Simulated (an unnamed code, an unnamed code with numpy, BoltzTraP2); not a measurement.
# CsRbCl2 (invented, alpha-NaFeO2 type): Seebeck coefficient, 900 K against p-type doping, fitted and tested on a withheld row

System: CsRbCl2 (invented, alpha-NaFeO2 type), 1 Rb, 1 Cs and 2 Cl in the cell, space group R-3m. Cell as run: a = 8.450, b = 8.450, c = 8.450 Å, angles 33.5, 33.5, 33.5°, 4 atoms. From the study “Carriers in CsRbCl2 (invented, alpha-NaFeO2 type)”.

Method: DFT PBE, scalar-relativistic, plane waves, PAW (unnamed code). Settings shared by all rows: cutoff 420 eV. Semilocal functionals usually give gaps that are too small, and light masses that are too light along with them. Spin–orbit coupling is left out, which can shift and split bands of the heavier elements. The structure was built on a prototype and is not known to exist; its stability against other structures was not tested.

Boltzmann transport in rigid bands with a constant relaxation time, without phonon drag. Mean of the diagonal.

Computed values, one withheld:

| p-type doping (cm⁻³) | Seebeck coefficient, 900 K (μV/K) |
| --- | --- |
| 1.000e17 | 1123.5 |
| 1.000e18 | 925.0 |
| 3.000e18 | 830.4 |
| 1.000e19 | 726.6 |
| 3.000e19 | 631.9 |
| 1.000e20 | ? |
| 3.000e20 | 433.3 |
| 1.000e21 | 329.1 |

Choose a law, fit it, and give the withheld Seebeck coefficient, 900 K (p-type doping = 1.000e20 cm⁻³).

**Law.** For a non-degenerate semiconductor the Seebeck coefficient moves by (k/e) ln 10 = 198 μV/K for each decade of carriers, a straight line in log10 n. Only rows with |S| over 200 μV/K (a picked bound, near the onset of degeneracy) and past any maximum of |S| are used. In symbols, S = c0 + c1 log10 n, with Seebeck coefficient, 900 K in μV/K.

**Fit.** Least squares on 7 rows: the means are 19.0616 for log10 n and 714.257 for the value; the sums about the means are Sxx = 11.656 and Sxy = -2314.54. So c1 = Sxy/Sxx = -198.57 and c0 = 714.257 − c1 × 19.0616 = 4499.32.

| p-type doping (cm⁻³) | log10 n | computed | fit | computed − fit |
| --- | --- | --- | --- | --- |
| 1.000e17 | 17 | 1123.5 | 1123.63 | -0.13 |
| 1.000e18 | 18 | 925.0 | 925.06 | -0.06 |
| 3.000e18 | 18.477 | 830.4 | 830.34 | 0.06 |
| 1.000e19 | 19 | 726.6 | 726.49 | 0.11 |
| 3.000e19 | 19.477 | 631.9 | 631.77 | 0.13 |
| 3.000e20 | 20.477 | 433.3 | 433.20 | 0.10 |
| 1.000e21 | 21 | 329.1 | 329.35 | -0.25 |

The slope is -199 μV/K a decade, 100 % of the non-degenerate 198.

**Prediction.** At p-type doping = 1.000e20 cm⁻³, log10 n = 20, so the law predicts 527.92 μV/K. The computed value is 528.1 μV/K, 0.18 above the prediction (under 0.1 % of it). The row lies between fitted rows, so this is an interpolation. The miss is 1.4 times the rms residual of the fit, 0.13.

Measured cost of this study's runs, whether or not they are used above (unnamed code, PBE, CsRbCl2, 4 atoms, k-mesh 6×6×6, cutoff 420 eV), all on 2 threads of Intel Xeon Platinum 8488C (Sapphire Rapids), shared host:

| run | dense mesh | runs | wall time |
| --- | --- | --- | --- |
| SCF | – | 1 | 4.2 s |
| cell relaxation | – | 3 | 18 to 19 s each |
| SCF, dense-mesh levels and bands, from a saved state | 18×18×18 | 1 | 44 s |
| SCF and states at listed k-points, from a saved state | – | 3 | 3.6 to 17 s each |

[Hosts, paths, dates, database ids (printed as entryN), source tags and the programs' standing remarks are cut or masked in the printed files.]
